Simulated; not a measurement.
# Pb wire along [111], 6 atoms a period: bands by functional and under strain, part 2 of 4

What gap, if any, does the Pb wire along [111], 6 atoms a period have, and how does it change with the functional and under strain?

DFT PBE, plane waves, PAW; relaxation of a wire's period (the session's first sound run).

So far. Step 2 (Relaxation of atoms and period): The cell's length comes to 6.761 Å with spin left out. That is -22 % against the start, more than a small adjustment. 2 contacts a cell pass between under 1.1 and over 1.27 times the sum of covalent radii, so the wire has rearranged from the shape that names it.

### 3. The perfect wire

This step: DFT PBE, plane waves, PAW; channels and complex bands of a perfect wire.

At the relaxed period the Bloch states of the perfect wire are found at each energy: those that move forward count the open channels, and those that decay describe how a disturbance dies away inside the wire itself. An energy step of 0.035 eV is under the 0.039 eV that the program asks for its thermal average at 300 K.

Input file input.yaml:

```yaml
crystal:
  lattice:
    - [10.357, 0.0, 0.0]
    - [0.0, 10.907, 0.0]
    - [0.0, 0.0, 6.761203685]
  atoms:
    - { symbol: Pb, position: [0.380658051, 0.5, 0.0] }
    - { symbol: Pb, position: [0.733797311, 0.5, 0.0] }
    - { symbol: Pb, position: [0.557231213, 0.386166506, 0.32696375] }
    - { symbol: Pb, position: [0.557211882, 0.692164469, 0.21612309] }
    - { symbol: Pb, position: [0.557231213, 0.613833494, 0.67303625] }
    - { symbol: Pb, position: [0.557211882, 0.307835531, 0.78387691] }
kpoints:
  mp_grid: { grid: [1, 1, 12] }
  band_path: { path: ["Γ", Z], npoints: 50 }
scf:
  occupations: { method: fermi_dirac, width: 0.05 }
hamiltonian:
  xc: pbe
output:
  transmission:
    e_range: [-2, 2]
    de: 0.035
    kmesh: [1, 1]
    reduced_basis: true
    leads: [[0, 0]]
  dos: { e_range: [-5, 4] }
  write_potential: true
  write_density: true
  volumetric_format: npy
  elf: true
```

Command:

```bash
$ dft run input.yaml --threads 8 --pin off --max-ram 16384MiB --backend cpu --events-out ev --progress --plain --runs-dir out
```

Numbers of over 12 decimals in the logs are rounded to 6 here.

The program printed:

```text
Warning: at least one further symmetry operation maps every atom of the structure, as the run holds it, onto an atom to within 2.34e-5 (fractional), and is not used: no operation is sought that the atoms, as the run holds them, miss by more than 2.00e-5, twice crystal.symmetry.tolerance (1.0e-5). The run uses 2 unitary operations. The run imposes no operation that its atoms and lattice do not hold. Figures that only  [...]
[...]
Crystal: 6 atoms, lattice volume = 763.771 Å³
Basis set: ecut = 420 eV, 14989 PW (Γ)
Bands: 51, of which v1, the nominal top of the filled ones, is band 42 counted from 1 (41 counted from 0)
Symmetry: 2 space group operations
[...]
k-points: 7 of 12
[...]
SCF iter   1: F=—  HF=-71436.083046 eV  |F-HF|=—  |Δ(HF+E_count)|=         —  Δρ=9.36e-4  dr2=1.55e-2  ethr=1.77e-3  ⟨swp⟩=9.3  Hψ=1495  notcnv=0  defer=2
[...]
SCF iter   7: F=-71436.084395 eV  HF=-71436.084395 eV  |F-HF|=1.31e-10  |Δ(HF+E_count)|=   1.09e-8  Δρ=1.89e-6  dr2=2.86e-8  ethr=1.19e-10  ⟨swp⟩=12.4  Hψ=1446  notcnv=0
SCF 1 converged in 7 iterations: F = -71436.084395 eV  dr2 = 2.86e-8
[...]
NSCF: frozen V_eff on 51 k-points
transmission: 9 of 54 steps passed
transmission: 18 of 54 steps passed
[...]
transmission: 54 of 54 steps passed
WARN: The output density's exchange-correlation potential varies sharply where the density is thin. Do not read a vacuum level from v_tot or v_xc, or from such a field of the output density. On a cell that repeats whose density bears no net charge and no dipole along the vacuum's axis use v_es (v_loc + v_h of the components); under efield.dipole_correction with no amplitude use v_es + v_field, which holds any externa [...]
SCF converged after 7 iterations
Free energy (F): -71436.084395 eV
[...]
Internal energy: -71436.062328 eV  (E = F + TS)
E sigma→0 (E₀):  -71436.073362 eV
Entropy (-TS):   -0.022067 eV (-3.678 meV/atom)
Fermi energy:    -0.219664 eV
[...]
--- Band table (eV; the first three rows and the last of 7) ---
  k-point 0: bands = [... 38 lower, -1.7454, -1.5733, -1.2003, -1.0802, -0.4968, 1.1984, 1.5380, 1.5779, ... 5 higher]
  k-point 1: bands = [... 38 lower, -1.6552, -1.5644, -1.3210, -1.0983, -0.3502, 1.1360, 1.3286, 1.6262, ... 5 higher]
  k-point 2: bands = [... 38 lower, -1.6156, -1.4811, -1.4548, -1.0642, -0.0710, 0.9676, 1.1793, 1.6916, ... 5 higher]
  k-point 6: bands = [... 38 lower, -1.8446, -1.2319, -1.0931, -0.4404, 0.2408, 0.5925, 0.6832, 1.1592, ... 5 higher]
--- Transmission ---
  basis      : 999 plane waves across, 9 finite elements along
  points     : 1, standing for a mesh of 1 x 1
  filling    : by the input's occupations and mesh, since the crystals that have channels conduct as metals do. If one of these is a semiconductor, that mesh has misplaced its level
  energies   : 115 from -2.000000 to 1.990000 eV about the Fermi level, 0.035000 eV apart; the leads are filled to 0.000000 eV, and channels, transmission and decay are at -0.005000 eV
  crystal 0  : Pb6, at the sites [0, 0], period 6.7612 Å: whole cells are its period
    offset         : up to 0.0000 Å between an atom of the period and one for which it stands
    filled         : 22.4 meV over the level at which it is neutral
    channels       : 3.000000e0 a spin
    conductance    : 2.0575e14 S/m² at 300 K; may be off by some 0.0 % by where its bands' edges are placed, 0.0 % from the distance to neutral
```

Wall time 67 s (8 threads of Intel Xeon Platinum 8488C (Sapphire Rapids), shared host); peak memory 2.8 GiB.

The column dr2 measures how far the density is from self-consistency, as an energy; F and HF (Harris–Foulkes) agree once it is small.

Numbers from this step:

- energy at zero smearing: -71436.0734 eV
- channels at the energy nearest the Fermi level, one spin: 3
- conductance of the lead as this run defines it: 3.000 G₀
- band gap: 0 eV

Table of open channels of the lead, one spin by energy, zero at the Fermi level:

| energy (eV) | open channels of the lead, one spin |
| --- | --- |
| -2.000 | 2 |
| -1.790 | 3 |
| -1.615 | 3 |
| -1.405 | 4 |
| -1.195 | 3 |
| -0.985 | 2 |
| -0.810 | 1 |
| -0.600 | 1 |
| -0.390 | 1 |
| -0.215 | 3 |
| -0.005 | 3 |
| 0.205 | 3 |
| 0.415 | 1 |
| 0.590 | 2 |
| 0.800 | 2 |
| 1.010 | 2 |
| 1.185 | 2 |
| 1.395 | 3 |
| 1.605 | 2 |
| 1.815 | 2 |

The slowest values at each energy, most degenerate partners merged, listed up to 1.5 1/Å. Im kz of the slowest decaying states against energy, zero at the Fermi level:

| energy (eV) | decay 1 (Å⁻¹) | decay 2 (Å⁻¹) | decay 3 (Å⁻¹) | decay 4 (Å⁻¹) |
| --- | --- | --- | --- | --- |
| -2.0000 | 0.132 | 0.204 | 0.427 | 0.440 |
| -1.7550 | 0.0330 | 0.119 | 0.358 | 0.456 |
| -1.5100 | 0.00308 | 0.237 | 0.482 | 0.809 |
| -1.2650 | 0.0379 | 0.496 | 0.768 | 0.882 |
| -0.9850 | 0.0652 | 0.0719 | 0.502 | 0.719 |
| -0.7400 | 0.0334 | 0.0755 | 0.148 | 0.186 |
| -0.4950 | 0.0400 | 0.0719 | 0.213 | 0.229 |
| -0.2500 | 0.0165 | 0.212 | 0.281 | 0.478 |
| -0.0050 | 0.191 | 0.339 | 0.461 | 0.465 |
| 0.2400 | 0.144 | 0.380 | 0.439 | 0.647 |
| 0.4850 | 0.349 | 0.413 | 0.594 | 0.831 |
| 0.7650 | 0.0500 | 0.304 | 0.377 | 0.525 |
| 1.0100 | 0.0558 | 0.130 | 0.249 | 0.336 |
| 1.2550 | 0.0823 | 0.151 | 0.230 | 0.276 |
| 1.5000 | 0.0626 | 0.0894 | 0.224 | 0.245 |
| 1.7450 | 0.0556 | 0.125 | 0.209 | 0.349 |

Electronic bands along the path, in eV, zero at the Fermi level:

| point | band 39 | band 40 | band 41 | band 42 | band 43 | band 44 | band 45 | band 46 |
| --- | --- | --- | --- | --- | --- | --- | --- | --- |
| Γ | -1.53 | -1.35 | -0.98 | -0.86 | -0.28 | 1.42 | 1.76 | 1.80 |
| halfway | -1.59 | -1.28 | -1.19 | -0.51 | 0.41 | 0.98 | 1.28 | 1.48 |
| Z | -1.62 | -1.01 | -0.87 | -0.22 | 0.46 | 0.81 | 0.90 | 1.38 |

Valence density in the cb plane at fractional x = 0.557, with atoms of Pb within 0.2 Å of it. It is the smooth field of the valence electrons, not physical close to the nuclei.

Ten steps, logarithmic in the rise over the least value, from '0' (0.00 × 1e0 e/Å³) to '9' (9.06 × 1e0 e/Å³), each cell a mean:
```
0000000000000000000
0000000000000000000
0000000000000000000
0001110000000000000
0123332100000000000
1246654211111110000
2468986321223322111
2479986422356753211
2357765323579975311
1234432223579985321
1122222112357764211
1112222222233332211
1122345432212222211
1123588753212222221
1124699974223455532
1123588863224688753
1112355532235799863
1001122211124688752
0000000000012355431
0000000000001122110
0000000000000000000
0000000000000000000
0000000000000000000
0000000000000000000
```
Columns run along c (6.8 Å), rows up along b (10.9 Å). Atoms in or near the plane, at fractional coordinates: Pb at (0.33, 0.39), Pb at (0.22, 0.69), Pb at (0.67, 0.61), Pb at (0.78, 0.31).

ELF in the cb plane at fractional x = 0.557, with atoms of Pb within 0.2 Å of it. It is the smooth field of the valence electrons, not physical close to the nuclei.

Values, 13 rows by 16 columns, each cell a mean:
```
0.02 0.05 0.11 0.15 0.15 0.11 0.05 0.01 0.00 0.00 0.00 0.01 0.01 0.01 0.00 0.01
0.16 0.33 0.46 0.53 0.53 0.46 0.30 0.11 0.04 0.03 0.05 0.06 0.04 0.02 0.02 0.04
0.34 0.48 0.50 0.50 0.51 0.53 0.47 0.24 0.13 0.19 0.29 0.31 0.25 0.13 0.06 0.12
0.34 0.42 0.26 0.10 0.16 0.38 0.39 0.30 0.33 0.42 0.46 0.46 0.44 0.35 0.19 0.17
0.28 0.34 0.28 0.18 0.23 0.34 0.30 0.33 0.39 0.32 0.12 0.12 0.32 0.38 0.29 0.22
0.25 0.30 0.31 0.31 0.29 0.28 0.29 0.33 0.35 0.33 0.19 0.19 0.32 0.33 0.27 0.23
0.23 0.26 0.30 0.31 0.31 0.32 0.32 0.30 0.29 0.30 0.30 0.30 0.30 0.31 0.29 0.25
0.24 0.25 0.32 0.35 0.18 0.08 0.19 0.37 0.35 0.31 0.28 0.30 0.32 0.32 0.31 0.28
0.24 0.22 0.35 0.40 0.29 0.20 0.29 0.40 0.36 0.31 0.35 0.26 0.10 0.14 0.34 0.33
0.25 0.13 0.23 0.39 0.45 0.46 0.43 0.34 0.26 0.37 0.43 0.34 0.20 0.25 0.41 0.41
0.18 0.05 0.06 0.13 0.22 0.23 0.17 0.10 0.14 0.35 0.53 0.56 0.55 0.53 0.51 0.41
0.06 0.02 0.01 0.02 0.03 0.03 0.02 0.02 0.05 0.15 0.32 0.43 0.46 0.43 0.32 0.17
0.00 0.00 0.00 0.01 0.01 0.00 0.00 0.00 0.00 0.01 0.04 0.07 0.09 0.07 0.04 0.01
```
Columns run along c (6.8 Å), rows up along b (10.9 Å). Atoms in or near the plane, at fractional coordinates: Pb at (0.33, 0.39), Pb at (0.22, 0.69), Pb at (0.67, 0.61), Pb at (0.78, 0.31).

Electrostatic potential energy in the cb plane at fractional x = 0.557, with atoms of Pb within 0.2 Å of it. With pseudopotentials it is smooth inside the atoms' cores, unlike the true potential.

Values in eV, 13 rows by 16 columns, each cell a mean:
```
  3   3   3   3   3   3   3   3   3   3   3   3   3   3   3   3
  3   3   3   3   3   3   3   3   3   3   3   3   3   3   3   3
  2  -1  -7 -12 -10  -3   1   3   3   3   3   3   3   3   3   3
 -2 -20 -38 -32 -36 -30  -6   0   0  -4 -11 -11  -4   0   2   2
 -1 -15 -35 -35 -36 -25  -5  -1 -11 -36 -34 -34 -36 -11   0   2
  1   0  -2  -5  -4  -1   1   0  -9 -31 -35 -35 -31  -9   0   1
  1   1   0  -3 -10 -14 -10  -3   0  -2  -5  -5  -2   0   1   1
  1   1  -4 -27 -37 -32 -38 -25  -3   0  -1  -7 -13 -11  -4   0
  1   1  -2 -20 -35 -35 -35 -18  -2  -2 -18 -38 -33 -36 -33  -7
  1   2   2   0  -2  -4  -2   1   1  -1 -13 -33 -35 -35 -26  -5
  3   3   3   3   3   3   3   3   3   2   1  -1  -4  -3   0   2
  3   3   3   3   3   3   3   3   3   3   3   3   3   3   3   3
  3   3   3   3   3   3   3   3   3   3   3   3   3   3   3   3
```
Columns run along c (6.8 Å; values clipped at the 3rd and 97th percentile), rows up along b (10.9 Å). Atoms in or near the plane, at fractional coordinates: Pb at (0.33, 0.39), Pb at (0.22, 0.69), Pb at (0.67, 0.61), Pb at (0.78, 0.31).

By hand: the program gives 2.0575 × 10^14 S/m² over the cell's cross-section of 112.96 Å² = 1.130 × 10^-18 m², so one cell conducts 2.324 × 10^-4 S. Divided by G0 = 2e²/h = 7.748 × 10^-5 S this is 3.00 G0, a resistance of 4.30 kΩ.

At the computed energy nearest the Fermi level there are 3 channels a spin, and the thermal average gives 3.00 G₀.

### 4. Levels at the same atoms, level LDA, cutoff 420 eV

This step: DFT LDA, plane waves, PAW; bands of a perfect wire at the PBE geometry.

The atoms stay at the PBE geometry and the functional changes. At fixed atoms LDA and the gradient-corrected functionals usually give like bands; this run checks that. Against the first PBE run of this kind, the mesh along the wire has 9 points against 12.

input.yaml, the sections that differ from step 3:

```yaml
kpoints:
  mp_grid: { grid: [1, 1, 9] }
  band_path: { path: ["Γ", Z], npoints: 50 }
hamiltonian:
  xc: lda
# crystal, scf: as in step 3
# output: removed
```

The program printed:

```text
[...]
Crystal: 6 atoms, lattice volume = 763.771 Å³
Basis set: ecut = 420 eV, 14989 PW (Γ)
Bands: 51, of which v1, the nominal top of the filled ones, is band 42 counted from 1 (41 counted from 0)
Symmetry: 2 space group operations
[...]
k-points: 5 of 9
[...]
SCF iter   1: F=—  HF=-69610.324607 eV  |F-HF|=—  |Δ(HF+E_count)|=         —  Δρ=2.35e-3  dr2=4.34e-2  ethr=1.77e-3  ⟨swp⟩=8.8  Hψ=1083  notcnv=0  defer=2
[...]
SCF iter   7: F=-69610.316465 eV  HF=-69610.316465 eV  |F-HF|=5.88e-8  |Δ(HF+E_count)|=   3.45e-8  Δρ=2.28e-6  dr2=7.82e-8  ethr=1.19e-10  ⟨swp⟩=13.2  Hψ=884  notcnv=0
SCF 1 converged in 7 iterations: F = -69610.316465 eV  dr2 = 7.82e-8
[...]
SCF converged after 7 iterations
Free energy (F): -69610.316465 eV
[...]
Internal energy: -69610.270594 eV  (E = F + TS)
E sigma→0 (E₀):  -69610.293529 eV
Entropy (-TS):   -0.045871 eV (-7.645 meV/atom)
Fermi energy:    -0.543812 eV
[...]
--- Band table (eV; the first three rows and the last of 5) ---
  k-point 0: bands = [... 38 lower, -2.0345, -1.8679, -1.4905, -1.3670, -0.8026, 0.8896, 1.2315, 1.2575, ... 5 higher]
  k-point 1: bands = [... 38 lower, -1.8870, -1.8566, -1.6770, -1.3917, -0.5665, 0.7810, 0.9561, 1.3326, ... 5 higher]
  k-point 2: bands = [... 38 lower, -2.0338, -1.7627, -1.7258, -1.1715, -0.1918, 0.5197, 0.7977, 1.0908, ... 5 higher]
  k-point 4: bands = [... 38 lower, -2.0924, -1.5720, -1.5381, -0.5384, -0.0465, 0.1471, 0.3618, 0.8206, ... 5 higher]
```

Wall time 7.9 s (8 threads); peak memory 2.5 GiB; 60 s of CPU time.

Numbers from this step:

```yaml
energy_at_zero_smearing: -69610.2935 eV
```

Electronic bands along the path, in eV, zero at the Fermi level:

| point | band 39 | band 40 | band 41 | band 42 | band 43 | band 44 | band 45 | band 46 |
| --- | --- | --- | --- | --- | --- | --- | --- | --- |
| Γ | -1.49 | -1.32 | -0.95 | -0.82 | -0.26 | 1.43 | 1.78 | 1.80 |
| halfway | -1.55 | -1.25 | -1.16 | -0.49 | 0.43 | 0.99 | 1.30 | 1.48 |
| Z | -1.59 | -0.98 | -0.84 | -0.21 | 0.48 | 0.82 | 0.92 | 1.38 |

Bands cross the Fermi level, as under PBE at the relaxed period.

### 5. Levels at the same atoms, level PBEsol, cutoff 420 eV

This step: DFT PBEsol, plane waves, PAW; bands of a perfect wire at the PBE geometry.

The atoms stay at the PBE geometry and the functional changes. At fixed atoms LDA and the gradient-corrected functionals usually give like bands; this run checks that. Against the first PBE run of this kind, the mesh along the wire has 9 points against 12.

input.yaml, as its differences from that of step 4:

```diff
@@ -18,2 +18,2 @@
 hamiltonian:
-  xc: lda
+  xc: pbesol
```

The program printed:

```text
[...]
Crystal: 6 atoms, lattice volume = 763.771 Å³
Basis set: ecut = 420 eV, 14989 PW (Γ)
Bands: 51, of which v1, the nominal top of the filled ones, is band 42 counted from 1 (41 counted from 0)
Symmetry: 2 space group operations
[...]
k-points: 5 of 9
[...]
--- Band table (eV; the first three rows and the last of 5) ---
  k-point 0: bands = [... 38 lower, -1.8329, -1.6668, -1.2906, -1.1695, -0.5894, 1.1118, 1.4592, 1.4980, ... 5 higher]
  k-point 1: bands = [... 38 lower, -1.6846, -1.6567, -1.4755, -1.1939, -0.3532, 1.0023, 1.1891, 1.5837, ... 5 higher]
  k-point 2: bands = [... 38 lower, -1.8361, -1.5624, -1.5235, -0.9674, 0.0241, 0.7406, 1.0283, 1.3241, ... 5 higher]
  k-point 4: bands = [... 38 lower, -1.8925, -1.3730, -1.3377, -0.3254, 0.1737, 0.3636, 0.5854, 1.0586, ... 5 higher]
[key lines of the parts left out:]
SCF converged after 7 iterations
Free energy (F): -70526.381114 eV
Fermi energy:    -0.331274 eV
```

Elapsed: 8 s, on 8 threads; peak memory 2.5 GiB; 61 s of CPU time.

Bands cross the Fermi level, as under PBE at the relaxed period.

### 6. Levels at the same atoms, level r2SCAN, cutoff 500 eV

This step: DFT r2SCAN, plane waves, PAW; bands of a perfect wire at the PBE geometry.

The atoms stay at the PBE geometry and the functional changes. r2SCAN also reads the kinetic-energy density; it often gives larger moments and wider gaps than PBE, at a higher cost. Against the first PBE run of this kind, the cutoff is 500 eV against 420 and the mesh along the wire has 9 points against 12.

input.yaml, as its differences from that of step 5:

```diff
@@ -18,2 +18,2 @@
 hamiltonian:
-  xc: pbesol
+  xc: r2scan
```

The program printed:

```text
[...]
Crystal: 6 atoms, lattice volume = 763.771 Å³
Basis set: ecut = 500 eV, 19431 PW (Γ), exchange–correlation on 320×320×200 points (64 copies of the dense FFT grid, shifted against one another)
Bands: 51, of which v1, the nominal top of the filled ones, is band 42 counted from 1 (41 counted from 0)
Symmetry: 2 space group operations
[...]
k-points: 5 of 9
[...]
--- Band table (eV; the first three rows and the last of 5) ---
  k-point 0: bands = [... 38 lower, -1.9337, -1.7633, -1.3772, -1.2808, -0.5712, 1.1983, 1.6374, 1.6543, ... 5 higher]
  k-point 1: bands = [... 38 lower, -1.7759, -1.7520, -1.5611, -1.2944, -0.3357, 1.0826, 1.3381, 1.7685, ... 5 higher]
  k-point 2: bands = [... 38 lower, -1.9326, -1.6759, -1.6146, -1.0044, 0.0531, 0.8074, 1.1530, 1.4828, ... 5 higher]
  k-point 4: bands = [... 38 lower, -2.0135, -1.4447, -1.4250, -0.2731, 0.2259, 0.4114, 0.6295, 1.2057, ... 5 higher]
[key lines of the parts left out:]
SCF converged after 8 iterations
Free energy (F): -71522.594309 eV
Fermi energy:    -0.304208 eV
```

Run time: 16 s. Hardware: 8 threads; peak memory 4 GiB.

Bands cross the Fermi level, as under PBE at the relaxed period.

(Part 2 of 4 ends here.)

[Logs are printed without paths, hosts, clocks, repeated set-up lines and the standing remarks that a program may print on its own settings, such as how far it seeks lower states.]

[Hosts, paths, dates, database ids (printed as entryN), source tags and the programs' standing remarks are cut or masked in the printed files.]
